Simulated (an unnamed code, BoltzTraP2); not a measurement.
# MgPbSe2 (invented, alpha-NaFeO2 type): deformation potentials from strained cells

Aim: how do the band edges of MgPbSe2 (invented, alpha-NaFeO2 type) move and split under small strains? The cell was relaxed beforehand at this level; its volume lies 6.6 % under that of the starting entry.

Calculated with the unnamed code; DFT LDA, scalar-relativistic, plane waves, PAW.

Report form: the programs' logs are mostly left out.

**1. The structure**

It takes space group R-3m (No. 166, trigonal). Conventional cell: a = 4.033 Å, b = 4.033 Å, c = 20.118 Å, α = 90.00°, β = 90.00°, γ = 120.00°. Mg has 6 Se at 2.74 Å nearest. Nearest to Pb lie 6 Se at 3.01 Å. Se has 3 Mg at 2.74 Å and 3 Pb at 3.01 Å nearest. Farther neighbours and most contacts between anions are not listed.

**2. Tight relaxation**

The runs that follow take small differences, which need a base closer to rest than an ordinary relaxation gives.

The input, input.yaml:

```yaml
crystal:
  lattice:
    - [2.0165496309, 1.1642556372, 6.705997791]
    - [-2.0165496309, 1.1642556372, 6.705997791]
    - [0.0, -2.3285107796, 6.7059978769]
  atoms:
    - { symbol: Mg, position: [1.0, 0.0, 0.0] }
    - { symbol: Pb, position: [0.5, 0.5, 0.5] }
    - { symbol: Se, position: [0.2614441919, 0.2614441919, 0.2614441919] }
    - { symbol: Se, position: [0.7385558081, 0.7385558081, 0.7385558081] }
kpoints:
  mp_grid: { grid: [12, 12, 12] }
hamiltonian:
  xc: lda
scf:
  occupations: { method: fixed }
output:
  forces: true
  stress: true
  eigenvalues: true
relax:
  adjacent_minimum: "off"
  f_tol: 0.001
  max_steps: 60
  cell: { stress_tol: 0.01 }
```

Run with:

```
> dft run input.yaml --threads 2 --pin off --max-ram 5120MiB --backend cpu --events-out ev --progress --plain --runs-dir out
```

It took 31 s on 2 threads of Intel Xeon Platinum 8488C (Sapphire Rapids), shared host; peak memory 0.76 GiB.

Little changed from the start: no atom moved by 0.005 Å and no cell edge by 0.1 %.

Numbers from this step:

| Quantity | Value |
| --- | --- |
| free energy | -24273.9453 eV |
| pressure | -0.003597 GPa |
| energy per atom | -6068.4863 eV |
| volume per atom | 23.62 Å³ |
| VBM k | -0.5, -0.5, -0.5 |
| CBM k | 0, -0.5, -0.5 |
| gap on the ground-state mesh | 0.5452 eV |
| direct gap on the ground-state mesh | 0.7661 eV |

**3. Effective masses**

The curvature is taken from levels at small steps around each extremum, in 13 directions and at two step lengths.

The input, input.yaml:

```yaml
crystal:
  lattice:
    - [2.0165921138, 1.1642801647, 6.7068645953]
    - [-2.0165921138, 1.1642801647, 6.7068645953]
    - [0.0, -2.3285598346, 6.7068646812]
  atoms:
    - { symbol: Mg, position: [1.0, 0.0, 0.0] }
    - { symbol: Pb, position: [0.5, 0.5, 0.5] }
    - { symbol: Se, position: [0.2614381799, 0.2614381799, 0.2614381799] }
    - { symbol: Se, position: [0.7385618201, 0.7385618201, 0.7385618201] }
kpoints:
  mp_grid: { grid: [12, 12, 12] }
hamiltonian:
  xc: lda
scf:
  occupations: { method: gaussian, width: 0.01 }
  n_extra_bands: 10
output:
  eigenvalues: true
  eigenstates:
    kpoints:
      - [0.0, -0.5, -0.5]
      - [0.002567605, -0.502567605, -0.5]
      - [0.001482408, -0.498517592, -0.502964814]
      - [0.008539445, -0.491460555, -0.491460555]
      - [0.002863791, -0.50076735, -0.50209644]
      - [0.00076735, -0.502863791, -0.49790356]
      - [0.00785387, -0.495777271, -0.4939617]
      - [-0.004222729, -0.50785387, -0.5060383]
      [... 204 more points cut here ...]
checkpoint:
  read: start.run
  write: ck
  compress: false
  write_wavefunctions: false
  write_every: 100000
```

It took 17 s on 2 threads; peak memory 0.74 GiB; 34 s of CPU time.

Numbers from this step:

| Property | Result |
| --- | --- |
| gap | 0.5452 eV |
| least direct gap at the extrema | 0.7661 eV |

Principal masses from central differences at 0.008 and 0.03 1/Å; none where several bands meet, where no mass tensor could be fitted or where the gap at the point is too small for a parabola. Band extrema:

```
      band            point      k1    k2       k3  valleys in the zone  degeneracy  E - E_VBM (eV)  direct gap there (eV)  m1 (m_e)  m2 (m_e)  m3 (m_e)  DOS mass of one valley (m_e)  conductivity mass (m_e)  non-parabolicity (1/eV)
conduction                F       0  -0.5     -0.5                    3           1          0.5452                  2.329     0.133     0.202      2.18                         0.388                    0.232                        -
conduction                L       0     0     -0.5                    3           1          0.6442                  2.332     0.163     0.214     0.571                         0.271                    0.239                        -
conduction  (0.23,0.5,0.77)  0.2326  -0.5  -0.2326                    6           1          0.6586                  2.998     0.176     0.372     0.485                         0.317                    0.288                        -
   valence                T    -0.5  -0.5     -0.5                    1           1               0                 0.7661     0.118     0.451     0.451                         0.289                    0.233                     0.98
```

The refined gap is 0.545 eV, within a few meV of the value on the ground-state mesh. Spin–orbit coupling is left out, and with these heavy atoms it can move the edges and change the masses.

**4. Strained cell: uniform, +0.5 %**

Uniform scaling of the cell gives the volume potentials and the stiffness against it.

The cell differs from the one that the last finished run ended in (a 7.100 → 7.135 Å, b 7.100 → 7.135 Å, c 7.100 → 7.135 Å).

The input, input.yaml:

```yaml
crystal:
  lattice:
    - [2.0266750744, 1.1701015655, 6.7403989182]
    - [-2.0266750744, 1.1701015655, 6.7403989182]
    - [0.0, -2.3402026337, 6.7403990046]
  atoms:
    - { symbol: Mg, position: [1.0, 0.0, 0.0] }
    - { symbol: Pb, position: [0.5, 0.5, 0.5] }
    - { symbol: Se, position: [0.2614381799, 0.2614381799, 0.2614381799] }
    - { symbol: Se, position: [0.7385618201, 0.7385618201, 0.7385618201] }
kpoints:
  mp_grid: { grid: [9, 9, 9] }
hamiltonian:
  xc: lda
scf:
  occupations: { method: gaussian, width: 0.01 }
  n_extra_bands: 7
output:
  forces: true
  stress: true
  eigenvalues: true
  eigenstates:
    kpoints:
      - [0.0, 0.5, 0.5]
      - [0.5, 0.0, 0.5]
      - [0.5, 0.5, 0.0]
      - [0.0, 0.0, 0.5]
      - [0.0, 0.5, 0.0]
      - [0.5, 0.0, 0.0]
      - [-0.232559207, 0.5, 0.232559207]
      - [-0.232559207, 0.232559207, 0.5]
      - [0.5, -0.232559207, 0.232559207]
      - [0.5, 0.5, 0.5]
  write_potential: true
  volumetric_format: npy
relax:
  adjacent_minimum: "off"
  f_tol: 0.002
  max_steps: 30
```

Wall time 15 s (2 threads); peak memory 0.59 GiB; 30 s of CPU time.

No atom moved by 0.005 Å in the relaxation.

From the run's Fermi level; bands 1 to 28 are filled. Levels at the listed points:

```
     k1       k2      k3  band 26 (eV)  band 27 (eV)  band 28 (eV)  band 29 (eV)  band 30 (eV)  band 31 (eV)
      0      0.5     0.5        -3.562        -2.023        -1.984        0.3282         2.022         2.204
    0.5        0     0.5        -3.562        -2.023        -1.984        0.3282         2.022         2.204
    0.5      0.5       0        -3.562        -2.023        -1.984        0.3282         2.022         2.204
      0        0     0.5        -2.954        -2.905        -1.908        0.4211         2.418         3.014
      0      0.5       0        -2.954        -2.905        -1.908        0.4211         2.418         3.014
    0.5        0       0        -2.954        -2.905        -1.908        0.4211         2.418         3.014
-0.2326      0.5  0.2326        -3.147        -2.845        -2.539        0.4374         2.224         3.225
-0.2326   0.2326     0.5        -3.147        -2.845        -2.539        0.4374         2.224         3.225
    0.5  -0.2326  0.2326        -3.147        -2.845        -2.539        0.4374         2.224         3.225
    0.5      0.5     0.5        -1.718        -1.718       -0.2663        0.5058         2.682         2.682
```

The pressure is -0.92 GPa.

**5. Strained cell: uniform, -0.5 %**

The opposite sign, so that central differences cancel the even orders.

The cell differs from the one that the last finished run ended in (a 7.135 → 7.064 Å, b 7.135 → 7.064 Å, c 7.135 → 7.064 Å).

Changes to input.yaml since step 4:

```diff
@@ -2,5 +2,5 @@
   lattice:
-    - [2.0266750744, 1.1701015655, 6.7403989182]
-    - [-2.0266750744, 1.1701015655, 6.7403989182]
-    - [0.0, -2.3402026337, 6.7403990046]
+    - [2.0065091532, 1.1584587639, 6.6733302723]
+    - [-2.0065091532, 1.1584587639, 6.6733302723]
+    - [0.0, -2.3169170354, 6.6733303578]
   atoms:
```

Run time: 15 s. Hardware: 2 threads; peak memory 0.57 GiB; 28 s of CPU time.

No atom moved by 0.005 Å in the relaxation.

From the run's Fermi level; bands 1 to 28 are filled. Levels at the listed points:

```
     k1       k2      k3  band 26 (eV)  band 27 (eV)  band 28 (eV)  band 29 (eV)  band 30 (eV)  band 31 (eV)
      0      0.5     0.5        -3.711        -2.109        -2.069        0.2777         1.998         2.184
    0.5        0     0.5        -3.711        -2.109        -2.069        0.2777         1.998         2.184
    0.5      0.5       0        -3.711        -2.109        -2.069        0.2777         1.998         2.184
      0        0     0.5        -3.077        -3.034        -1.951         0.383          2.44         3.049
      0      0.5       0        -3.077        -3.034        -1.951         0.383          2.44         3.049
    0.5        0       0        -3.077        -3.034        -1.951         0.383          2.44         3.049
-0.2326      0.5  0.2326        -3.278        -2.961        -2.623        0.3953          2.23          3.26
-0.2326   0.2326     0.5        -3.278        -2.961        -2.623        0.3953          2.23          3.26
    0.5  -0.2326  0.2326        -3.278        -2.961        -2.623        0.3953          2.23          3.26
    0.5      0.5     0.5        -1.788        -1.788       -0.2153        0.5434           2.7           2.7
```

The pressure is 0.98 GPa.

**6. Strained cell: along x, +0.5 %**

A stretch along x gives the potentials and stresses for that axis.

The cell differs from the one that the last finished run ended in (a 7.064 → 7.102 Å, b 7.064 → 7.102 Å, c 7.064 → 7.100 Å).

Changes to input.yaml since step 5:

```diff
@@ -2,5 +2,5 @@
   lattice:
-    - [2.0065091532, 1.1584587639, 6.6733302723]
-    - [-2.0065091532, 1.1584587639, 6.6733302723]
-    - [0.0, -2.3169170354, 6.6733303578]
+    - [2.0266750744, 1.1642801647, 6.7068645953]
+    - [-2.0266750744, 1.1642801647, 6.7068645953]
+    - [0.0, -2.3285598346, 6.7068646812]
   atoms:
```

Run time: 34 s. Hardware: 2 threads; peak memory 0.79 GiB.

No atom moved by 0.005 Å in the relaxation.

From the run's Fermi level; bands 1 to 28 are filled. Levels at the listed points:

```
     k1       k2      k3  band 26 (eV)  band 27 (eV)  band 28 (eV)  band 29 (eV)  band 30 (eV)  band 31 (eV)
      0      0.5     0.5        -3.606        -2.041        -2.003        0.3307         2.032         2.215
    0.5        0     0.5        -3.606        -2.041        -2.003        0.3307         2.032         2.215
    0.5      0.5       0        -3.645        -2.049        -2.028        0.3087         1.982         2.191
      0        0     0.5        -3.023        -2.975         -1.93        0.3876         2.425         3.009
      0      0.5       0        -2.988        -2.943        -1.908        0.4177         2.454         3.045
    0.5        0       0        -2.988        -2.943        -1.908        0.4177         2.454         3.045
-0.2326      0.5  0.2326         -3.18        -2.876         -2.56         0.435         2.236         3.224
-0.2326   0.2326     0.5        -3.182        -2.882        -2.549        0.4317         2.254         3.253
    0.5  -0.2326  0.2326         -3.18        -2.876         -2.56         0.435         2.236         3.224
    0.5      0.5     0.5        -1.753         -1.74       -0.2465        0.5104         2.664         2.697
```

**7. Strained cell: along x, -0.5 %**

The same strain reversed: the difference of the two runs gives the linear term.

The cell differs from the one that the last finished run ended in (γ 33.2 → 32.8°; other edges change by under 0.2 %).

Changes to input.yaml since step 6:

```diff
@@ -2,4 +2,4 @@
   lattice:
-    - [2.0266750744, 1.1642801647, 6.7068645953]
-    - [-2.0266750744, 1.1642801647, 6.7068645953]
+    - [2.0065091532, 1.1642801647, 6.7068645953]
+    - [-2.0065091532, 1.1642801647, 6.7068645953]
     - [0.0, -2.3285598346, 6.7068646812]
```

Run time: 34 s. Hardware: 2 threads; peak memory 0.79 GiB; 66 s of CPU time.

Hardly anything moved in the relaxation; the energy changed by under 0.2 meV an atom.

From the run's Fermi level; bands 1 to 28 are filled. Levels at the listed points:

```
     k1       k2      k3  band 26 (eV)  band 27 (eV)  band 28 (eV)  band 29 (eV)  band 30 (eV)  band 31 (eV)
      0      0.5     0.5        -3.653         -2.08        -2.037        0.2868         1.999         2.186
    0.5        0     0.5        -3.653         -2.08        -2.037        0.2868         1.999         2.186
    0.5      0.5       0        -3.616        -2.072        -2.011        0.3082         2.051         2.211
      0        0     0.5        -2.995        -2.951        -1.917        0.4294         2.444         3.066
      0      0.5       0        -3.031        -2.985        -1.939        0.3987         2.415          3.03
    0.5        0       0        -3.031        -2.985        -1.939        0.3987         2.415          3.03
-0.2326      0.5  0.2326        -3.232        -2.917         -2.59        0.4097         2.229         3.272
-0.2326   0.2326     0.5        -3.229        -2.911        -2.602        0.4133         2.211         3.243
    0.5  -0.2326  0.2326        -3.232        -2.917         -2.59        0.4097         2.229         3.272
    0.5      0.5     0.5        -1.754         -1.74       -0.2253        0.5497         2.697         2.731
```

**8. Strained cell: along z, +0.5 %**

A stretch along z gives the potentials and stresses for that axis.

The cell differs from the one that the last finished run ended in (a 7.097 → 7.131 Å, b 7.097 → 7.131 Å, c 7.100 → 7.131 Å).

Changes to input.yaml since step 7:

```diff
@@ -2,5 +2,5 @@
   lattice:
-    - [2.0065091532, 1.1642801647, 6.7068645953]
-    - [-2.0065091532, 1.1642801647, 6.7068645953]
-    - [0.0, -2.3285598346, 6.7068646812]
+    - [2.0165921138, 1.1642801647, 6.7403989182]
+    - [-2.0165921138, 1.1642801647, 6.7403989182]
+    - [0.0, -2.3285598346, 6.7403990046]
   atoms:
```

The job ended after 14 s (2 threads; peak memory 0.58 GiB).

From the run's Fermi level; bands 1 to 28 are filled. Levels at the listed points:

```
     k1       k2      k3  band 26 (eV)  band 27 (eV)  band 28 (eV)  band 29 (eV)  band 30 (eV)  band 31 (eV)
      0      0.5     0.5        -3.579        -2.053        -1.996        0.3026         2.027         2.196
    0.5        0     0.5        -3.579        -2.053        -1.996        0.3026         2.027         2.196
    0.5      0.5       0        -3.579        -2.053        -1.996        0.3026         2.027         2.196
      0        0     0.5        -2.969        -2.921         -1.92        0.4267         2.402         3.027
      0      0.5       0        -2.969        -2.921         -1.92        0.4267         2.402         3.027
    0.5        0       0        -2.969        -2.921         -1.92        0.4267         2.402         3.027
-0.2326      0.5  0.2326        -3.192        -2.877        -2.572        0.4189         2.209         3.256
-0.2326   0.2326     0.5        -3.192        -2.877        -2.572        0.4189         2.209         3.256
    0.5  -0.2326  0.2326        -3.192        -2.877        -2.572        0.4189         2.209         3.256
    0.5      0.5     0.5        -1.714        -1.714       -0.2417        0.5487          2.72          2.72
```

**9. Strained cell: along z, -0.5 %**

The cell differs from the one that the last finished run ended in (a 7.131 → 7.068 Å, b 7.131 → 7.068 Å, c 7.131 → 7.068 Å, α 32.9 → 33.2°, β 32.9 → 33.2°, γ 32.9 → 33.2°).

Changes to input.yaml since step 8:

```diff
@@ -2,5 +2,5 @@
   lattice:
-    - [2.0165921138, 1.1642801647, 6.7403989182]
-    - [-2.0165921138, 1.1642801647, 6.7403989182]
-    - [0.0, -2.3285598346, 6.7403990046]
+    - [2.0165921138, 1.1642801647, 6.6733302723]
+    - [-2.0165921138, 1.1642801647, 6.6733302723]
+    - [0.0, -2.3285598346, 6.6733303578]
   atoms:
```

It took 14 s on 2 threads; peak memory 0.57 GiB.

From the run's Fermi level; bands 1 to 28 are filled. Levels at the listed points:

```
     k1       k2      k3  band 26 (eV)  band 27 (eV)  band 28 (eV)  band 29 (eV)  band 30 (eV)  band 31 (eV)
      0      0.5     0.5        -3.693        -2.078        -2.055        0.3042         1.994         2.195
    0.5        0     0.5        -3.693        -2.078        -2.055        0.3042         1.994         2.195
    0.5      0.5       0        -3.693        -2.078        -2.055        0.3042         1.994         2.195
      0        0     0.5        -3.061        -3.017        -1.938        0.3786         2.457         3.037
      0      0.5       0        -3.061        -3.017        -1.938        0.3786         2.457         3.037
    0.5        0       0        -3.061        -3.017        -1.938        0.3786         2.457         3.037
-0.2326      0.5  0.2326        -3.231        -2.927        -2.588        0.4156         2.246         3.229
-0.2326   0.2326     0.5        -3.231        -2.927        -2.588        0.4156         2.246         3.229
    0.5  -0.2326  0.2326        -3.231        -2.927        -2.588        0.4156         2.246         3.229
    0.5      0.5     0.5        -1.791        -1.791       -0.2409        0.5003         2.663         2.663
```

(Part 1 of 2 ends here.)

[Launcher and loader lines and one remark on files are left out of these logs.]

[Logs are printed without paths, hosts, clocks, repeated set-up lines and the standing remarks that a program may print on its own settings, such as how far it seeks lower states.]

[Hosts, paths, dates, database ids (printed as entryN), source tags and the programs' standing remarks are cut or masked in the printed files.]
